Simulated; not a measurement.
# BaMg2AsP (built on the sites of a database entry of BaMg2P2): converging a phonon calculation

Wanted: convergence of the phonons of BaMg2AsP (built on the sites of a database entry of BaMg2P2) against cost.

Calculated with an electronic-structure code; DFT LDA, scalar-relativistic, plane waves, PAW.

The structure was built from a prototype and need not be the compound's stable phase.

## Step 1: The starting structure

It takes space group P3m1 (No. 156, trigonal). Conventional cell: a = 4.358 Å, b = 4.358 Å, c = 7.501 Å, α = 90.00°, β = 90.00°, γ = 120.00°. Ba has 3 P at 3.23 Å and 3 As at 3.25 Å nearest. Nearest to Mg lie 3 P at 2.62 Å and 1 As at 2.68 Å. Mg has 1 P at 2.60 Å and 3 As at 2.65 Å nearest. Nearest to As lie 4 Mg at 2.65 to 2.68 Å and 3 Ba at 3.25 Å. Nearest to P lie 4 Mg at 2.60 to 2.62 Å and 3 Ba at 3.23 Å. Farther neighbours are not listed.

## Step 2: Relaxing to small forces for the phonons

Phonons need a cell at rest on their own settings, so the relaxation is repeated with tight tolerances on forces and stress on the k mesh and occupations of the first response run.

input.yaml

```yaml
crystal:
  lattice:
    - [4.3584411462, -2.857e-06, 0.0]
    - [-2.1792180989, 3.774522182, 0.0]
    - [0.0, 0.0, 7.5005619047]
  atoms:
    - { symbol: Ba, position: [0.0, 0.0, 0.0043372039] }
    - { symbol: Mg, position: [0.6666666667, 0.3333333333, 0.3723536137] }
    - { symbol: Mg, position: [0.3333333333, 0.6666666667, 0.6203148749] }
    - { symbol: As, position: [0.6666666667, 0.3333333333, 0.7296768787] }
    - { symbol: P, position: [0.3333333333, 0.6666666667, 0.2733174288] }
kpoints:
  mp_grid: { grid: [6, 6, 4] }
hamiltonian:
  xc: lda
scf:
  occupations: { method: fixed }
output:
  forces: true
  stress: true
  eigenvalues: true
  write_density: true
  write_potential: true
  elf: true
  volumetric_format: npy
relax:
  adjacent_minimum: "off"
  f_tol: 0.001
  max_steps: 60
  cell: { stress_tol: 0.01 }
```

Started as:

```bash
$ dft run input.yaml --threads 8 --pin off --max-ram 14336MiB --backend cpu --events-out ev --progress --plain --runs-dir out
```

Numbers of over 12 decimals in the logs are rounded to 6 here.

The log of the run:

```text
Engine: dft, x86_64-unknown-linux-gnu
Pseudopotentials: kind: paw
Pseudopotential: Ba, paw, valence charge 10, recommended cutoff 420 eV (normal), Ba.paw
Pseudopotential: Mg, paw, valence charge 10, recommended cutoff 420 eV (normal), Mg.paw
Pseudopotential: As, paw, valence charge 15, recommended cutoff 420 eV (normal), As.paw
[...]
cell:  # Å, volume = 123.3919 Å³
    - [4.358441, -2.856980036152279e-6, 0.0]
    - [-2.179218, 3.774522, 0.0]
    - [0.0, 0.0, 7.5005619047]
  atoms:
    - { symbol: Ba, position: [0.0, 0.0, 0.0043372039] }
    - { symbol: Mg, position: [0.666667, 0.333333, 0.372354] }
    - { symbol: Mg, position: [0.333333, 0.666667, 0.620315] }
    - { symbol: As, position: [0.666667, 0.333333, 0.7296768787] }
    - { symbol: P, position: [0.333333, 0.666667, 0.273317] }
[key lines of the parts left out:]
SCF converged after 7 iterations
Free energy (F): -15087.343640 eV
Fermi energy:    6.980936 eV
P = ⅓ Tr σ = -0.0037 GPa (-0.037 kbar)
```

Elapsed: 1.7 s, on 8 threads of Intel Xeon 6975P-C (Granite Rapids), shared host; peak memory 0.61 GiB.

Little changed from the start: no atom moved by 0.005 Å and no cell edge by 0.1 %.

This step gave:

| Quantity | Value |
| --- | --- |
| pressure | -0.003698 GPa |
| gap on the k-mesh | 0.9967 eV |
| volume per atom | 24.68 Å³ |
| direct gap on mesh | 1.629 eV |

Electrostatic potential energy in the ac plane at fractional y = 0.333, with atoms of Mg and As within 0.2 Å of it. With pseudopotentials it is smooth inside the atoms' cores, unlike the true potential.

Ten even steps from '0' (-30 eV) to '9' (10 eV), each cell a mean:
```
88778999999999
88888999999999
99999999988999
99999997656799
99999985676579
99999975999668
99999975999768
99999975788579
99999996555689
99999998877899
99999999988999
99999998888899
99999987534689
99999985100379
99999973000168
99999983000278
99999986212589
99999998767899
99999999888999
99999999999999
99999999999999
98889999999999
88788999999999
87778899999999
```
Columns run along a (4.4 Å; values clipped at the 3rd and 97th percentile), rows up along c (7.5 Å). Atoms in or near the plane, at fractional coordinates: Mg at (0.67, 0.37), As at (0.67, 0.73).

ELF in the ac plane at fractional y = 0.333, with atoms of Mg and As within 0.2 Å of it. It is the smooth field of the valence electrons, not physical close to the nuclei.

Ten even steps from '0' (0.04) to '9' (0.75), each cell a mean:
```
25653102465310
12331125898631
10100259999963
20001589999996
52014898756899
74136997322699
84237997322689
73126998534799
62015898877899
41013789999997
21012468888875
21112343322343
23333210121002
45554301444202
67777403424402
88888612434304
99999730343116
99999851000047
77777752100246
34444332111233
11111111000011
12221000000000
24542000000000
35764100111000
```
Columns run along a (4.4 Å), rows up along c (7.5 Å). Atoms in or near the plane, at fractional coordinates: Mg at (0.67, 0.37), As at (0.67, 0.73).

Valence density in the ac plane at fractional y = 0.333, with atoms of Mg and As within 0.2 Å of it. It is the smooth field of the valence electrons, not physical close to the nuclei.

Values in e/Å³, 24 rows by 14 columns, each cell a mean:
```
 0  0  0  0  0  0  0  0  0  0  0  0  0  0
 0  0  0  0  0  0  0  0  0  0  0  0  0  0
 0  0  0  0  0  0  0  0  0  0  0  0  0  0
 0  0  0  0  0  0  0  0  1  1  1  1  0  0
 0  0  0  0  0  0  0  1  3  5  4  1  0  0
 0  0  0  0  0  0  0  2 10 21 14  4  1  0
 0  0  0  0  0  0  1  3 12 26 17  4  1  0
 0  0  0  0  0  0  0  1  5  9  6  2  1  0
 0  0  0  0  0  0  0  1  1  2  1  1  0  0
 0  0  0  0  0  0  0  0  0  0  0  0  0  0
 0  0  0  0  0  0  0  0  0  0  0  0  0  0
 0  0  0  0  0  0  0  0  0  0  0  0  0  0
 0  0  0  0  0  0  0  0  0  1  1  0  0  0
 0  0  0  0  0  0  0  1  4  9  6  1  0  0
 0  0  0  0  0  0  0  1 11 25 16  3  0  0
 0  0  0  0  0  0  0  1  8 18 11  2  0  0
 0  0  0  0  0  0  0  0  1  4  2  0  0  0
 0  0  0  0  0  0  0  0  0  0  0  0  0  0
 0  0  0  0  0  0  0  0  0  0  0  0  0  0
 0  0  0  0  0  0  0  0  0  0  0  0  0  0
 0  0  0  0  0  0  0  0  0  0  0  0  0  0
 0  0  0  0  0  0  0  0  0  0  0  0  0  0
 0  0  0  0  0  0  0  0  0  0  0  0  0  0
 0  0  0  0  0  0  0  0  0  0  0  0  0  0
```
Columns run along a (4.4 Å), rows up along c (7.5 Å). Atoms in or near the plane, at fractional coordinates: Mg at (0.67, 0.37), As at (0.67, 0.73).

The largest force component left is 0.35 meV/Å and the pressure is -0.004 GPa, within the tolerances set. The cell now holds 24.68 Å³/atom.

## Step 3: Response at finite wavevector

Stability and thermal properties need the whole zone. Linear response on a 3×3×2 q mesh gives force constants as far as a supercell of that size would, and the tensors from the zone-centre run are typed in so that the long-range dipole term is interpolated apart.

input.yaml, the sections that differ from step 2:

```yaml
output:
  eigenvalues: true
phonons:
  method: dfpt
  qmesh: [3, 3, 2]
  temperatures: { t_max: 1000, t_step: 50 }
  qpath:
    path:
      - [[0.0, 0.0, 0.0], [0.5, 0.0, 0.0], [0.33333333, 0.33333333, 0.0], [0.0, 0.0, 0.0], [0.0, 0.0, 0.5], [0.5, 0.0, 0.5], [0.33333333, 0.33333333, 0.5], [0.0, 0.0, 0.5]]
      - [[0.5, 0.0, 0.5], [0.5, 0.0, 0.0]]
      - [[0.33333333, 0.33333333, 0.5], [0.33333333, 0.33333333, 0.0]]
    npoints: 10
  non_analytic_term:
    high_frequency_dielectric_tensor: [[9.0881, 0.0, 0.0], [0.0, 9.0881, 0.0], [0.0, 0.0, 9.2932]]
    born_effective_charges:
      - { species: Ba, tensor: [[2.5125, 0.0, 0.0], [0.0, 2.5125, 0.0], [0.0, 0.0, 3.2097]] }
      - { species: Mg, tensor: [[1.7763, 0.0, 0.0], [0.0, 1.7763, 0.0], [0.0, 0.0, 1.7502]] }
      - { species: Mg, tensor: [[1.7427, 0.0, 0.0], [0.0, 1.7427, 0.0], [0.0, 0.0, 1.6284]] }
      - { species: As, tensor: [[-2.9661, 0.0, 0.0], [0.0, -2.9661, 0.0], [0.0, 0.0, -3.1876]] }
      - { species: P, tensor: [[-3.0655, 0.0, 0.0], [0.0, -3.0655, 0.0], [0.0, 0.0, -3.4007]] }
    source: "zone-centre run at this cell"
# crystal, kpoints, hamiltonian, scf: as in step 2
# relax: removed
```

The log of the run:

```text
Warning: phonons: the dynamical matrix that this run interpolates holds no multipole term above the dipole-dipole one, and a site of this crystal is no centre of inversion, so its interpolated transverse optical and acoustic branches and sound speeds can stay off near Gamma, and the density of states and the thermodynamics with them. What a run solves at a wave vector of phonons.qpoints, Gamma apart, where the deck admits one, is free of this, and under fd what a larger phonons.supercell samples
[...]
Crystal: 5 atoms, lattice volume = 123.392 Å³
Basis set: ecut = 420 eV, 2431 PW (Γ), exchange–correlation on 60×60×108 points (8 copies of the dense FFT grid, shifted against one another)
Bands: 30, of which v1, the nominal top of the filled ones, is band 25 counted from 1 (24 counted from 0)
Symmetry: 6 space group operations
k-points: 24 of 144 (time reversal used)
[...]
SCF iter   1: F=—  HF=-15087.358736 eV  |F-HF|=—  |Δ(HF+E_count)|=         —  Δρ=5.53e-3  dr2=3.12e-2  ethr=1.77e-3  ⟨swp⟩=5.0  Hψ=2696  notcnv=0  defer=65
[...]
SCF iter  11: F=-15087.343641 eV  HF=-15087.343641 eV  |F-HF|=0.00e0  |Δ(HF+E_count)|=    0.00e0  Δρ=2.50e-8  dr2=1.48e-12  ethr=1.00e-12  ⟨swp⟩=14.9  Hψ=5528  notcnv=0
SCF 1 converged in 11 iterations: F = -15087.343641 eV  dr2 = 1.48e-12
[...]
NSCF: frozen V_eff on 24 k-points
[...]
DFPT response loops at q = (0, 0, 0) (fractional): preconditioner auto → Resta (q_TF=auto, 2.347 Å⁻¹)  ε∞=7.8 (no band partly filled); β = 1.00, the filter's whole step (`scf.mixing.beta` (0.50) is not read by the response loops at its default; to damp them type it under 1.00, their step now; it binds the ground state too); Broyden in place of MSR1
[...]
SCF converged after 11 iterations
Free energy (F): -15087.343641 eV
[...]
Internal energy: -15087.343641 eV  (E = F + TS)
E sigma→0 (E₀):  -15087.343641 eV
Fermi energy:    6.980937 eV
[...]
--- Band table (eV; the first three rows and the last of 24) ---
  k-point 0: bands = [... 21 lower, 6.0289, 6.9377, 6.9809, 6.9809, 8.7358, 9.3767, 9.5824, 10.3248, ... 1 higher]
  k-point 1: bands = [... 21 lower, 6.1160, 6.1160, 6.8162, 6.8162, 9.1465, 9.6552, 9.9606, 10.1768, ... 1 higher]
  k-point 2: bands = [... 21 lower, 6.2636, 6.2636, 6.5979, 6.5979, 9.0684, 9.9840, 10.0620, 10.0620, ... 1 higher]
  k-point 23: bands = [... 21 lower, 4.7263, 5.0981, 5.6480, 5.7187, 9.5754, 9.6786, 11.0231, 11.4690, ... 1 higher]
--- Phonons (Γ-DFPT): 10 representative perturbations + reference (Σ response iterations 30) ---
  ASR residual: 3.043e-5 → 0.000e0 eV/Å²; symmetrization residual: 1.246e-5 eV/Å²
  ASR residual per site (eV/Å²): 1.10e-5 1.48e-5 1.93e-5 1.09e-5 3.04e-5
  Γ frequencies (cm⁻¹): 0.00 0.00 0.00 96.51 96.51 130.27 130.27 132.68 217.47 256.63 259.96 259.96 284.71 284.71 297.24
--- Phonons (arbitrary-q DFPT): 6 irreducible q on the 3×3×2 mesh ---
  q = [0.0000, 0.0000, 0.0000] (star 1, of the zone-centre solve; hermiticity 2.36e-6, symmetrization 9.93e-7): -0.00 -0.00 0.00 96.51 96.51 130.27 130.27 132.68 217.47 256.63 259.96 259.96 284.71 284.71 297.24
  q = [0.0000, 0.0000, -0.5000] (star 1, 10 solved perturbations in 500 linear systems a pass and spin channel, the states on 76 of 144 k-point pairs; hermiticity 7.19e-7, symmetrization 1.34e-6): 57.93 57.93 79.52 79.52 100.43 114.77 131.51 131.51 218.62 260.76 260.76 261.02 283.74 283.74 339.74
[...]
sum rule: each row above includes the acoustic sum rule's correction from the zone centre's row sums; it moved no ω² by more than (0.52 cm⁻¹)²
  mesh force constants: q→R imaginary residual 1.31e-16; ASR residual 3.043e-5 → 0.000e0 eV/Å²; symmetrization residual 6.217e-15 eV/Å²
  interpolated dispersion: 94 rows × 15 modes
  density of states and harmonic sums: on the 18×18×8 q-mesh, interpolated from the force constants of a 3×3×2 supercell (with the dipole–dipole term of supplied tensors)
  largest difference from the sums on the solved wave vectors: F 4.37e-2 eV, S 5.79e-5 and C_V 1.42e-5 eV/K
  zero-point energy: 0.172817 eV/cell   skipped modes (ω ≤ 0): 3   left out of the sums: 7.72e-5 of the cell's modes: C_V's classical limit lies that fraction below 3 k_B per atom; for a crystal, a wire or a layer, F and S can be off by more, and a phonons.interpolated_qmesh denser along its periods is the remedy for the sampling
```

It took 2.8 min on 8 threads; peak memory 1.7 GiB.

This step gave:

| Property | Result |
| --- | --- |
| sum-rule residual before enforcement | 3.04e-5 eV/Å² |
| lowest frequency on the path | 0 cm⁻¹ |
| point group | 3m |
| highest frequency on the path or at a solved wavevector | 339.7 cm⁻¹ |
| mean frequency | 185.9 cm⁻¹ |
| Debye temperature (second moment) | 377 K |
| logarithmic mean frequency | 165.3 cm⁻¹ |
| highest optical mode at the zone centre (no LO-TO term) | 297.2 cm⁻¹ |
| lowest optical zone-centre mode | 96.51 cm⁻¹ |
| lowest mode on the q mesh (acoustic modes at Γ apart) | 57.93 cm⁻¹ |
| zero-point energy per atom | 34.56 meV |
| heat capacity at 300 K | 23.11 J/(mol atoms K) |
| vibrational entropy at 300 K | 31.69 J/(mol atoms K) |

Frequencies (cm⁻¹) solved at each irreducible wavevector; negative means imaginary. Frequencies by wavevector, by row:

| q in reciprocal lattice units | star | mode 1 | mode 2 | mode 3 | mode 4 | mode 13 | mode 14 | mode 15 |
| --- | --- | --- | --- | --- | --- | --- | --- | --- |
| 0 0 0 | 1 | 0 | 0 | 0 | 96.5 | 284.7 | 284.7 | 297.2 |
| 0 0 -0.5 | 1 | 57.9 | 57.9 | 79.5 | 79.5 | 283.7 | 283.7 | 339.7 |
| 0 0.3333 0 | 6 | 67.5 | 75.2 | 98.2 | 101.5 | 274.7 | 294.2 | 316.1 |
| 0 0.3333 -0.5 | 6 | 71 | 75.2 | 81 | 96.5 | 274.7 | 293.7 | 322 |
| 0.3333 0.3333 0 | 2 | 81.9 | 92 | 94.5 | 122.2 | 279.2 | 290.8 | 294.2 |
| 0.3333 0.3333 -0.5 | 2 | 81.2 | 90 | 94.8 | 127.6 | 277.5 | 294.7 | 298.1 |

Interpolated from a 3×3×2 q mesh, with the LO-TO term (at Γ the limit along the path; where Γ stands inside the path, tables give the limit on arrival). Phonon branches along the path, in cm⁻¹:

| point | branch 1 | branch 2 | branch 3 | branch 4 | branch 12 | branch 13 | branch 14 | branch 15 |
| --- | --- | --- | --- | --- | --- | --- | --- | --- |
| Γ | 0 | 0 | 0 | 96 | 273 | 285 | 297 | 322 |
| halfway | 54 | 64 | 89 | 100 | 265 | 278 | 296 | 320 |
| M | 79 | 80 | 102 | 103 | 256 | 270 | 287 | 310 |
| halfway | 81 | 84 | 99 | 113 | 252 | 276 | 288 | 303 |
| K | 82 | 92 | 94 | 122 | 253 | 279 | 291 | 294 |
| halfway | 60 | 73 | 93 | 104 | 263 | 278 | 298 | 315 |
| Γ | 0 | 0 | 0 | 96 | 273 | 285 | 297 | 322 |
| halfway | 36 | 36 | 56 | 90 | 260 | 284 | 284 | 339 |
| A | 58 | 58 | 80 | 80 | 261 | 284 | 284 | 340 |
| halfway | 67 | 68 | 79 | 92 | 266 | 278 | 297 | 326 |
| L | 75 | 76 | 92 | 101 | 258 | 270 | 286 | 316 |
| halfway | 78 | 83 | 93 | 112 | 254 | 275 | 289 | 309 |
| H | 81 | 90 | 95 | 128 | 256 | 278 | 295 | 298 |
| halfway | 70 | 74 | 78 | 98 | 262 | 277 | 299 | 321 |
| A | 58 | 58 | 80 | 80 | 261 | 284 | 284 | 340 |
| jump to L | 75 | 76 | 92 | 101 | 258 | 270 | 286 | 316 |
| halfway | 77 | 78 | 97 | 102 | 257 | 270 | 286 | 313 |
| M | 79 | 80 | 102 | 103 | 256 | 270 | 287 | 310 |
| jump to H | 81 | 90 | 95 | 128 | 256 | 278 | 295 | 298 |
| halfway | 82 | 91 | 95 | 125 | 254 | 278 | 293 | 296 |
| K | 82 | 92 | 94 | 122 | 253 | 279 | 291 | 294 |

Symmetry leaves 6 wavevectors to solve. The lowest mode among them, the acoustic zeros apart, lies at q = (0, 0, -0.5) and is real, 57.9 cm⁻¹.

## Step 4: Another q mesh, q mesh 2×2×1

The q mesh is changed to 2×2×1, to see how far the force constants must reach.

Edit input.yaml of step 3 so:

```diff
@@ -21,3 +21,3 @@
   method: dfpt
-  qmesh: [3, 3, 2]
+  qmesh: [2, 2, 1]
   temperatures: { t_max: 1000, t_step: 50 }
```

The log of the run:

```text
[...]
Crystal: 5 atoms, lattice volume = 123.392 Å³
Basis set: ecut = 420 eV, 2431 PW (Γ), exchange–correlation on 60×60×108 points (8 copies of the dense FFT grid, shifted against one another)
Bands: 30, of which v1, the nominal top of the filled ones, is band 25 counted from 1 (24 counted from 0)
Symmetry: 6 space group operations
k-points: 24 of 144 (time reversal used)
[...]
SCF iter   1: F=—  HF=-15087.358736 eV  |F-HF|=—  |Δ(HF+E_count)|=         —  Δρ=5.53e-3  dr2=3.12e-2  ethr=1.77e-3  ⟨swp⟩=5.0  Hψ=2696  notcnv=0  defer=65
[...]
SCF iter  11: F=-15087.343641 eV  HF=-15087.343641 eV  |F-HF|=0.00e0  |Δ(HF+E_count)|=    0.00e0  Δρ=2.50e-8  dr2=1.48e-12  ethr=1.00e-12  ⟨swp⟩=14.9  Hψ=5528  notcnv=0
SCF 1 converged in 11 iterations: F = -15087.343641 eV  dr2 = 1.48e-12
[...]
SCF converged after 11 iterations
Free energy (F): -15087.343641 eV
[...]
Internal energy: -15087.343641 eV  (E = F + TS)
E sigma→0 (E₀):  -15087.343641 eV
Fermi energy:    6.980937 eV
[...]
--- Band table (eV; the first three rows and the last of 24) ---
  k-point 0: bands = [... 21 lower, 6.0289, 6.9377, 6.9809, 6.9809, 8.7358, 9.3767, 9.5824, 10.3248, ... 1 higher]
  k-point 1: bands = [... 21 lower, 6.1160, 6.1160, 6.8162, 6.8162, 9.1465, 9.6552, 9.9606, 10.1768, ... 1 higher]
  k-point 2: bands = [... 21 lower, 6.2636, 6.2636, 6.5979, 6.5979, 9.0684, 9.9840, 10.0620, 10.0620, ... 1 higher]
  k-point 23: bands = [... 21 lower, 4.7263, 5.0981, 5.6480, 5.7187, 9.5754, 9.6786, 11.0231, 11.4690, ... 1 higher]
[...]
ASR residual: 3.043e-5 → 0.000e0 eV/Å²; symmetrization residual: 1.246e-5 eV/Å²
  ASR residual per site (eV/Å²): 1.10e-5 1.48e-5 1.93e-5 1.09e-5 3.04e-5
[...]
--- Phonons (arbitrary-q DFPT): 2 irreducible q on the 2×2×1 mesh ---
[...]
interpolated dispersion: 94 rows × 15 modes
[...]
```

Elapsed: 38 s, on 8 threads; peak memory 1.2 GiB.

Numbers from this step:

```
lowest mode on the q mesh (acoustic modes at Γ apart)         : 78.39 cm⁻¹
highest frequency at a solved wavevector (no LO-TO term at Γ) : 312.5 cm⁻¹
```

Frequencies (cm⁻¹) solved at each irreducible wavevector; negative means imaginary. Frequencies by wavevector, by row:

| q in reciprocal lattice units | star | mode 1 | mode 2 | mode 3 | mode 4 | mode 13 | mode 14 | mode 15 |
| --- | --- | --- | --- | --- | --- | --- | --- | --- |
| 0 0 0 | 1 | 0 | 0 | 0 | 96.5 | 284.7 | 284.7 | 297.2 |
| 0 -0.5 0 | 3 | 78.4 | 80.8 | 99.8 | 102.3 | 271.7 | 287.3 | 312.5 |

[end of part 1 of 4]

[Logs are printed without paths, hosts, clocks, repeated set-up lines and the standing remarks that a program may print on its own settings, such as how far it seeks lower states.]

[Hosts, paths, dates, database ids (printed as entryN), source tags and the programs' standing remarks are cut or masked in the printed files.]
